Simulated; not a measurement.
# Ba on Al(111): change of the work function, part 2 of 3

Aim: the work function of Al(111) at several coverages of Ba (fcc site), and the dipole that each adsorbate carries.

Plane-wave DFT, PBE, built-in PAW.

So far, work function, upper face (eV): step 2 (the clean slab) 4.02.

## (3) Adsorbate added, k-mesh 4×4×1, coverage 0.111 ML

System of this step: Ba/Al(111). The cell holds 37 atoms: 36 Al and 1 Ba. Its edges and angles: a = 8.591 Å, b = 8.591 Å, c = 27.998 Å, α = 90.0°, β = 90.0°, γ = 60.0°. Vacuum lies along c.

The clean slab as it ended is repeated in the plane and the adsorbate is set on one face; the cell's size fixes the coverage, and the k-mesh shrinks with it to keep the sampling density about even. Adsorbate and upper layers relax, since the dipole depends on the height.

input.yaml reads:

```yaml
crystal:
  lattice:
    - [8.5913473915, 0.0, 0.0]
    - [4.2956736957, 7.4403250937, 0.0]
    - [0.0, 0.0, 27.997806067]
  atoms:
    - { symbol: Al, position: [0.0, 0.0, 0.3214537589] }
    - { symbol: Al, position: [0.1111111111, 0.1111111111, 0.4049698952] }
    - { symbol: Al, position: [0.2222222222, 0.2222222222, 0.4866081173] }
    - { symbol: Al, position: [0.0, 0.0, 0.5699558097] }
    - { symbol: Al, position: [0.0, 0.3333333333, 0.3214537589] }
    - { symbol: Al, position: [0.1111111111, 0.4444444444, 0.4049698952] }
    - { symbol: Al, position: [0.2222222222, 0.5555555556, 0.4866081173] }
    - { symbol: Al, position: [0.0, 0.3333333333, 0.5699558097] }
    - { symbol: Al, position: [0.0, 0.6666666667, 0.3214537589] }
    - { symbol: Al, position: [0.1111111111, 0.7777777778, 0.4049698952] }
    - { symbol: Al, position: [0.2222222222, 0.8888888889, 0.4866081173] }
    - { symbol: Al, position: [0.0, 0.6666666667, 0.5699558097] }
    - { symbol: Al, position: [0.3333333333, 0.0, 0.3214537589] }
    - { symbol: Al, position: [0.4444444444, 0.1111111111, 0.4049698952] }
    - { symbol: Al, position: [0.5555555556, 0.2222222222, 0.4866081173] }
    - { symbol: Al, position: [0.3333333333, 0.0, 0.5699558097] }
    - { symbol: Al, position: [0.3333333333, 0.3333333333, 0.3214537589] }
    - { symbol: Al, position: [0.4444444444, 0.4444444444, 0.4049698952] }
    - { symbol: Al, position: [0.5555555556, 0.5555555556, 0.4866081173] }
    - { symbol: Al, position: [0.3333333333, 0.3333333333, 0.5699558097] }
    - { symbol: Al, position: [0.3333333333, 0.6666666667, 0.3214537589] }
    - { symbol: Al, position: [0.4444444444, 0.7777777778, 0.4049698952] }
    - { symbol: Al, position: [0.5555555556, 0.8888888889, 0.4866081173] }
    - { symbol: Al, position: [0.3333333333, 0.6666666667, 0.5699558097] }
    - { symbol: Al, position: [0.6666666667, 0.0, 0.3214537589] }
    - { symbol: Al, position: [0.7777777778, 0.1111111111, 0.4049698952] }
    - { symbol: Al, position: [0.8888888889, 0.2222222222, 0.4866081173] }
    - { symbol: Al, position: [0.6666666667, 0.0, 0.5699558097] }
    - { symbol: Al, position: [0.6666666667, 0.3333333333, 0.3214537589] }
    - { symbol: Al, position: [0.7777777778, 0.4444444444, 0.4049698952] }
    - { symbol: Al, position: [0.8888888889, 0.5555555556, 0.4866081173] }
    - { symbol: Al, position: [0.6666666667, 0.3333333333, 0.5699558097] }
    - { symbol: Al, position: [0.6666666667, 0.6666666667, 0.3214537589] }
    - { symbol: Al, position: [0.7777777778, 0.7777777778, 0.4049698952] }
    - { symbol: Al, position: [0.8888888889, 0.8888888889, 0.4866081173] }
    - { symbol: Al, position: [0.6666666667, 0.6666666667, 0.5699558097] }
    - { symbol: Ba, position: [0.1111111111, 0.1111111111, 0.6785462411] }
kpoints:
  mp_grid: { grid: [4, 4, 1] }
hamiltonian:
  xc: pbe
scf:
  occupations: { method: fermi_dirac, width: 0.1 }
  convergence: { dr2_threshold: 1.0e-08 }
efield:
  axis: 3
  dipole_correction: true
  ramp_position: 0.97
  ramp_width: 0.06
relax:
  f_tol: 0.02
  max_steps: 60
  constraints:
    - { sites: [0, 1, 4, 5, 8, 9, 12, 13, 16, 17, 20, 21, 24, 25, 28, 29, 32, 33] }
output:
  write_potential: true
  write_density: true
  volumetric_format: npy
```

The run is started by

```console
> dft run input.yaml --threads 2 --pin off --max-ram 4096MiB --backend cpu --events-out ev --progress --plain --runs-dir out
```

Numbers of over 12 decimals in the logs are rounded to 6 here.

Log:

```text
[...]
Crystal: 37 atoms, lattice volume = 1789.687 Å³
Basis set: ecut = 420 eV, 34995 PW (Γ), exchange–correlation on 120×120×384 points (8 copies of the dense FFT grid, shifted against one another)
Bands: 96, of which v1, the nominal top of the filled ones, is band 59 counted from 1 (58 counted from 0)
Symmetry: 6 space group operations
[...]
k-points: 4 of 16 (time reversal used)
[...]
SCF iter   1: F=—  HF=-25293.606556 eV  |F-HF|=—  |Δ(HF+E_count)|=         —  Δρ=2.12e-3  dr2=2.39e0  ethr=1.77e-3  p=0.858 e·Å  D=8.68e-2 V/Å  ΔV_dip=-2.43 eV  dr2_dipole=1.47e0  V_vac-E_F(+/−)=1.55/3.98 eV  ⟨swp⟩=18.5  Hψ=3826  notcnv=0  defer=2
[...]
SCF iter  10: F=-25293.476092 eV  HF=-25293.476092 eV  |F-HF|=2.95e-10  |Δ(HF+E_count)|=   7.16e-9  Δρ=1.30e-7  dr2=1.38e-9  ethr=8.47e-12  p=0.719 e·Å  D=7.27e-2 V/Å  ΔV_dip=-2.04 eV  dr2_dipole=3.14e-10  V_vac-E_F(+/−)=2.00/4.03 eV  ⟨swp⟩=10.5  Hψ=2546  notcnv=0
SCF 1 converged in 10 iterations: F = -25293.476092 eV  dr2 = 1.38e-9
[...]
relax step   1: F+E_penalty+E_count = -25293.47609175 eV  Δ(F+E_penalty+E_count) = +0.000e0 eV  max|allowed force component| = 8.790e-1 eV/Å  Δτ_max = 0.0000 Å  (10 SCF iters, accepted)
[...]
SCF iter   1: F=—  HF=-25293.624886 eV  |F-HF|=—  |Δ(HF+E_count)|=         —  Δρ=1.30e-3  dr2=1.49e-1  ethr=7.98e-5  p=0.719 e·Å  D=7.27e-2 V/Å  ΔV_dip=-2.04 eV  dr2_dipole=2.54e-2  V_vac-E_F(+/−)=2.01/4.05 eV  ⟨swp⟩=1.5  Hψ=1777  notcnv=0  defer=1
[...]
eigensolver tolerance schedule calibrated: the retry pair's looser diagonalisation under-reported the residual by θ = 0.37 (0.23/decade); ethr = c·dr2/N_el runs at the constant in force after the calibration composes with the one it found (an armed cap, an earlier calibration), c = 1.9e-2
[...]
SCF iter   2: F=—  HF=-25293.613264 eV  |F-HF|=—  |Δ(HF+E_count)|=   1.16e-2  Δρ=4.09e-4  dr2=1.21e-2  ethr=2.37e-5  p=0.739 e·Å  D=7.47e-2 V/Å  ΔV_dip=-2.09 eV  dr2_dipole=1.74e-3  V_vac-E_F(+/−)=1.96/4.05 eV  ⟨swp⟩=2.0  Hψ=765  notcnv=0  defer=1
[...]
SCF iter   8: F=-25293.612163 eV  HF=-25293.612163 eV  |F-HF|=1.09e-9  |Δ(HF+E_count)|=   1.93e-8  Δρ=1.46e-7  dr2=8.19e-10  ethr=1.60e-12  p=0.744 e·Å  D=7.52e-2 V/Å  ΔV_dip=-2.11 eV  dr2_dipole=4.60e-11  V_vac-E_F(+/−)=1.94/4.05 eV  ⟨swp⟩=10.2  Hψ=2545  notcnv=0
SCF 2 converged in 8 iterations: F = -25293.612163 eV  dr2 = 8.19e-10
[...]
relax step   2: F+E_penalty+E_count = -25293.61216326 eV  Δ(F+E_penalty+E_count) = -1.361e-1 eV  max|allowed force component| = 4.902e-1 eV/Å  Δτ_max = 0.1944 Å  (8 SCF iters, accepted)
SCF iter   1: F=—  HF=-25293.665080 eV  |F-HF|=—  |Δ(HF+E_count)|=         —  Δρ=1.42e-3  dr2=1.95e-1  ethr=1.14e-3  p=0.744 e·Å  D=7.52e-2 V/Å  ΔV_dip=-2.11 eV  dr2_dipole=4.12e-2  V_vac-E_F(+/−)=1.96/4.07 eV  ⟨swp⟩=7.0  Hψ=1356  notcnv=0  defer=1
[...]
SCF iter   8: F=-25293.644937 eV  HF=-25293.644937 eV  |F-HF|=2.24e-9  |Δ(HF+E_count)|=   5.47e-8  Δρ=2.72e-7  dr2=4.36e-9  ethr=8.47e-12  p=0.745 e·Å  D=7.54e-2 V/Å  ΔV_dip=-2.11 eV  dr2_dipole=6.46e-14  V_vac-E_F(+/−)=1.95/4.06 eV  ⟨swp⟩=10.8  Hψ=2611  notcnv=0
SCF 3 converged in 8 iterations: F = -25293.644937 eV  dr2 = 4.36e-9
relax step   3: F+E_penalty+E_count = -25293.64493672 eV  Δ(F+E_penalty+E_count) = -3.277e-2 eV  max|allowed force component| = 2.870e-1 eV/Å  Δτ_max = 0.1943 Å  (8 SCF iters, accepted)
[...]
relax step   4: F+E_penalty+E_count = -25293.65363470 eV  Δ(F+E_penalty+E_count) = -8.698e-3 eV  max|allowed force component| = 3.265e-2 eV/Å  Δτ_max = 0.0491 Å  (7 SCF iters, accepted)
SCF iter   1: F=—  HF=-25293.654287 eV  |F-HF|=—  |Δ(HF+E_count)|=         —  Δρ=9.12e-5  dr2=5.41e-4  ethr=4.90e-5  p=0.748 e·Å  D=7.56e-2 V/Å  ΔV_dip=-2.12 eV  dr2_dipole=7.56e-5  V_vac-E_F(+/−)=1.94/4.06 eV  ⟨swp⟩=2.0  Hψ=668  notcnv=0
[...]
SCF iter   6: F=-25293.653907 eV  HF=-25293.653907 eV  |F-HF|=1.19e-9  |Δ(HF+E_count)|=   2.83e-8  Δρ=1.60e-7  dr2=1.59e-9  ethr=8.47e-12  p=0.748 e·Å  D=7.56e-2 V/Å  ΔV_dip=-2.12 eV  dr2_dipole=1.04e-11  V_vac-E_F(+/−)=1.95/4.06 eV  ⟨swp⟩=10.8  Hψ=2542  notcnv=0
SCF 5 converged in 6 iterations: F = -25293.653907 eV  dr2 = 1.59e-9
relax step   5: F+E_penalty+E_count = -25293.65390728 eV  Δ(F+E_penalty+E_count) = -2.726e-4 eV  max|allowed force component| = 9.497e-4 eV/Å  Δτ_max = 0.0104 Å  (6 SCF iters, accepted)
NSCF: frozen V_eff on 4 k-points
[...]
SCF converged after 6 iterations
Free energy (F): -25293.653907 eV
[...]
Internal energy: -25293.092439 eV  (E = F + TS)
E sigma→0 (E₀):  -25293.373173 eV
Entropy (-TS):   -0.561468 eV (-15.175 meV/atom)
Fermi energy:    0.982372 eV
Dipole field:    D = 0.075600 V/Å  (p = 0.747715 e·Å, saw-weighted, corrected)
Work function:   Φ+ = 1.9459 eV   Φ− = 4.0625 eV
[...]
--- Forces (eV/Å), atoms counted from 1 ---
  atom   1  Al     0.01075324     0.00620838    -0.00793089
  atom   2  Al     0.00000000     0.00000000    -0.03507458
  atom   3  Al    -0.00003268    -0.00001887     0.00026612
  atom   4  Al    -0.00040713    -0.00023506    -0.00094973
  atom   5  Al     0.00000000    -0.01241677    -0.00793089
  atom   6  Al     0.02078500     0.00884266     0.02534497
  atom   7  Al     0.00038252    -0.00022085     0.00079739
  atom   8  Al    -0.00000000     0.00047012    -0.00094973
  atom   9  Al    -0.01016467     0.00586857    -0.02035701
  atom  10  Al     0.00273453    -0.02242167     0.02534497
  atom  11  Al    -0.00000000     0.00003774     0.00026612
  atom  12  Al    -0.00040710     0.00023504     0.00013208
  atom  13  Al    -0.01075324     0.00620838    -0.00793089
  atom  14  Al     0.01805047     0.01357900     0.02534497
  atom  15  Al    -0.00000000     0.00044170     0.00079739
  atom  16  Al     0.00040713    -0.00023506    -0.00094973
  atom  17  Al    -0.01362799    -0.00786813    -0.00957970
  atom  18  Al    -0.00000000    -0.00000000     0.05755927
  atom  19  Al    -0.00038252    -0.00022085     0.00079739
  atom  20  Al    -0.00013073    -0.00007548     0.00072314
  atom  21  Al    -0.00000000     0.01573625    -0.00957970
  atom  22  Al    -0.00273453    -0.02242167     0.02534497
  atom  23  Al    -0.00079692     0.00046010    -0.00019249
  atom  24  Al    -0.00000000     0.00015095     0.00072314
  atom  25  Al     0.00000000    -0.01173715    -0.02035701
  atom  26  Al    -0.01805047     0.01357900     0.02534497
  atom  27  Al     0.00003268    -0.00001887     0.00026612
  atom  28  Al     0.00000000    -0.00047008     0.00013208
  atom  29  Al     0.01362799    -0.00786813    -0.00957970
  atom  30  Al    -0.02078500     0.00884266     0.02534497
  atom  31  Al     0.00000000    -0.00092021    -0.00019249
  atom  32  Al     0.00013073    -0.00007548     0.00072314
  atom  33  Al     0.01016467     0.00586857    -0.02035701
  atom  34  Al     0.00000000     0.00000000    -0.06259709
  atom  35  Al     0.00079692     0.00046010    -0.00019249
  atom  36  Al     0.00040710     0.00023504     0.00013208
  atom  37  Ba     0.00000000    -0.00000000    -0.00067594
  max |Σ_I F_I| component: 8.18e-6 eV/Å
--- Band table (eV) ---
  k-point 0: bands = [... 55 lower, 0.3492, 0.5525, 0.5525, 0.5882, 0.5931, 0.5931, 0.6130, 1.1886, ... 33 higher]
  k-point 1: bands = [... 55 lower, 0.6197, 0.6336, 0.7339, 0.7531, 0.7748, 0.8403, 0.8925, 1.3550, ... 33 higher]
  k-point 2: bands = [... 55 lower, 0.8111, 0.9436, 1.0013, 1.0745, 1.1829, 1.2220, 1.2315, 1.7003, ... 33 higher]
  k-point 3: bands = [... 55 lower, 0.7137, 1.0032, 1.0496, 1.1299, 1.2532, 1.2736, 1.3197, 1.3679, ... 33 higher]
--- Relaxed structure (5 steps of the walk, 5 accepted, 0 SCFs on fresh bases) ---
  F+E_penalty+E_count = -25293.65390728 eV   max|allowed force component| = 9.497e-4 eV/Å
  atoms:
    - { symbol: Al, position: [1.1111113280699718e-11, 1.1111113280699722e-11, 0.321454] }
    - { symbol: Al, position: [0.111111, 0.111111, 0.4049698952] }
    - { symbol: Al, position: [0.223327, 0.223327, 0.486282] }
    - { symbol: Al, position: [-0.00255927, -0.00255927, 0.567263] }
    - { symbol: Al, position: [1.1111056519297335e-11, 0.333333, 0.321454] }
    - { symbol: Al, position: [0.111111, 0.444444, 0.4049698952] }
    - { symbol: Al, position: [0.222993, 0.555170, 0.488163] }
    - { symbol: Al, position: [-0.00255927, 0.338452, 0.567263] }
    - { symbol: Al, position: [-2.2222224060897133e-11, 0.666667, 0.321454] }
    - { symbol: Al, position: [0.111111, 0.777778, 0.4049698952] }
    - { symbol: Al, position: [0.223327, 0.886679, 0.486282] }
    - { symbol: Al, position: [-0.00028853, 0.666811, 0.571215] }
    - { symbol: Al, position: [0.333333, 1.1111113280699722e-11, 0.321454] }
    - { symbol: Al, position: [0.444444, 0.111111, 0.4049698952] }
    - { symbol: Al, position: [0.555170, 0.222993, 0.488163] }
    - { symbol: Al, position: [0.338452, -0.00255927, 0.567263] }
    - { symbol: Al, position: [0.333333, 0.333333, 0.321454] }
    - { symbol: Al, position: [0.444444, 0.444444, 0.4049698952] }
    - { symbol: Al, position: [0.555170, 0.555170, 0.488163] }
    - { symbol: Al, position: [0.332465, 0.332465, 0.573903] }
    - { symbol: Al, position: [0.333333, 0.666667, 0.321454] }
    - { symbol: Al, position: [0.444444, 0.777778, 0.4049698952] }
    - { symbol: Al, position: [0.557390, 0.887972, 0.486724] }
    - { symbol: Al, position: [0.332465, 0.668403, 0.573903] }
    - { symbol: Al, position: [0.666667, -2.2222204306928902e-11, 0.321454] }
    - { symbol: Al, position: [0.777778, 0.111111, 0.4049698952] }
    - { symbol: Al, position: [0.886679, 0.223327, 0.486282] }
    - { symbol: Al, position: [0.666811, -0.00028853, 0.571215] }
    - { symbol: Al, position: [0.666667, 0.333333, 0.321454] }
    - { symbol: Al, position: [0.777778, 0.444444, 0.4049698952] }
    - { symbol: Al, position: [0.887972, 0.557390, 0.486724] }
    - { symbol: Al, position: [0.668403, 0.332465, 0.573903] }
    - { symbol: Al, position: [0.666667, 0.666667, 0.321454] }
    - { symbol: Al, position: [0.777778, 0.777778, 0.4049698952] }
    - { symbol: Al, position: [0.887972, 0.887972, 0.486724] }
    - { symbol: Al, position: [0.666811, 0.666811, 0.571215] }
    - { symbol: Ba, position: [0.111111, 0.111111, 0.666050] }
```

It took 5.5 min on 2 threads of Arm Neoverse N1, shared host; peak memory 2.2 GiB; 11 min of CPU time.

Relaxation path:

```
step  energy less that of the first step (eV)  largest force component (eV/Å)
   1                                   0.0000                          0.8790
   2                                  -0.1361                          0.4902
   3                                  -0.1688                          0.2870
   4                                  -0.1775                          0.0326
   5                                  -0.1778                          0.0009
```

The run keeps the 6 symmetry operations that it works with, so distortions that break them were not tested.

The atoms that moved most (Å):

```csv
atom,dx,dy,dz,length
Ba37,0.000,0.000,-0.350,0.350
Al24,0.000,0.013,0.111,0.111
Al20,-0.011,-0.006,0.111,0.111
Al32,0.011,-0.006,0.111,0.111
Al8,0.000,0.038,-0.075,0.084
Al4,-0.033,-0.019,-0.075,0.084
Al16,0.033,-0.019,-0.075,0.084
Al19,-0.005,-0.003,0.044,0.044
```

Final coordinates:

```xyz
37
Lattice="8.5913 0.0000 0.0000 4.2957 7.4403 0.0000 0.0000 0.0000 27.9978" Properties=species:S:1:pos:R:3
Al    0.0000    0.0000    9.0000
Al    1.4319    0.8267   11.3383
Al    2.8780    1.6616   13.6148
Al   -0.0330   -0.0190   15.8821
Al    1.4319    2.4801    9.0000
Al    2.8638    3.3068   11.3383
Al    4.3006    4.1306   13.6675
Al    1.4319    2.5182   15.8821
Al    2.8638    4.9602    9.0000
Al    4.2957    5.7869   11.3383
Al    5.7276    6.5972   13.6148
Al    2.8619    4.9613   15.9928
Al    2.8638    0.0000    9.0000
Al    4.2957    0.8267   11.3383
Al    5.7276    1.6591   13.6675
Al    2.8968   -0.0190   15.8821
Al    4.2957    2.4801    9.0000
Al    5.7276    3.3068   11.3383
Al    7.1545    4.1306   13.6675
Al    4.2845    2.4736   16.0680
Al    5.7276    4.9602    9.0000
Al    7.1595    5.7869   11.3383
Al    8.6032    6.6068   13.6272
Al    5.7276    4.9731   16.0680
Al    5.7276    0.0000    9.0000
Al    7.1595    0.8267   11.3383
Al    8.5771    1.6616   13.6148
Al    5.7276   -0.0021   15.9928
Al    7.1595    2.4801    9.0000
Al    8.5913    3.3068   11.3383
Al   10.0232    4.1472   13.6272
Al    7.1706    2.4736   16.0680
Al    8.5913    4.9602    9.0000
Al   10.0232    5.7869   11.3383
Al   11.4433    6.6068   13.6272
Al    8.5932    4.9613   15.9928
Ba    1.4319    0.8267   18.6479
```

This step gave:

```
energy at zero smearing        : -25293.3732 eV
work function, upper face      : 1.946 eV
work function, lower face      : 4.062 eV
dipole along the normal        : 0.7477 e·Å
step between the vacuum levels : -2.117 eV
```

Running mean over 2.338 Å of the planar mean; the ramp of the sawtooth is left out. The electron's electrostatic potential energy less the Fermi level by z:

z (Å), electron's electrostatic potential energy less the Fermi level (eV) and a bar from the least value:
```
      3.5       4.06 ##############################
      4.0       4.06 ##############################
      4.5       4.06 ##############################
      5.0       4.05 ##############################
      5.5       4.03 ##############################
      6.0       3.97 ##############################
      6.5       3.73 #############################
      7.0       2.96 ##########################
      7.5       1.03 ####################
      8.0      -1.34 ############
      8.5      -3.45 ####
      9.0      -4.38 #
      9.5      -4.54 #
     10.0      -4.56 #
     10.5      -4.59 #
     11.0      -4.59 #
     11.5      -4.62 
     12.0      -4.72 
     12.5      -4.74 
     13.0      -4.71 
     13.5      -4.62 
     14.0      -4.59 #
     14.5      -4.56 #
     15.0      -4.54 #
     15.5      -4.50 #
     16.0      -4.37 #
     16.5      -3.55 ####
     17.0      -1.93 ##########
     17.5      -0.40 ###############
     18.0       0.55 ##################
     18.5       0.60 ##################
     19.0       0.51 ##################
     19.5       0.71 ###################
     20.0       1.14 ####################
     20.5       1.56 #####################
     21.0       1.79 ######################
     21.5       1.87 #######################
     22.0       1.91 #######################
     22.5       1.93 #######################
     23.0       1.94 #######################
     23.5       1.94 #######################
     24.0       1.94 #######################
     24.5       1.95 #######################
```

The relaxation took 5 steps and lowered the energy by 0.18 eV; the largest force on the free atoms ends at 9.5e-4 eV/Å.

The covered face has 1.95 eV, -2.07 eV against the clean one; the bare back face has moved by +0.04 eV, a measure of how thin the slab is.

(Part 2 of 3 ends here.)

[Logs are printed without paths, hosts, clocks, repeated set-up lines and the standing remarks that a program may print on its own settings, such as how far it seeks lower states.]

[Hosts, paths, dates, database ids (printed as entryN), source tags and the programs' standing remarks are cut or masked in the printed files.]

[Maps of the electrostatic potential energy from the program leave out the sawtooth potential of an applied field or a dipole correction, so their vacuum need not be flat; planar profiles and work functions include it.]
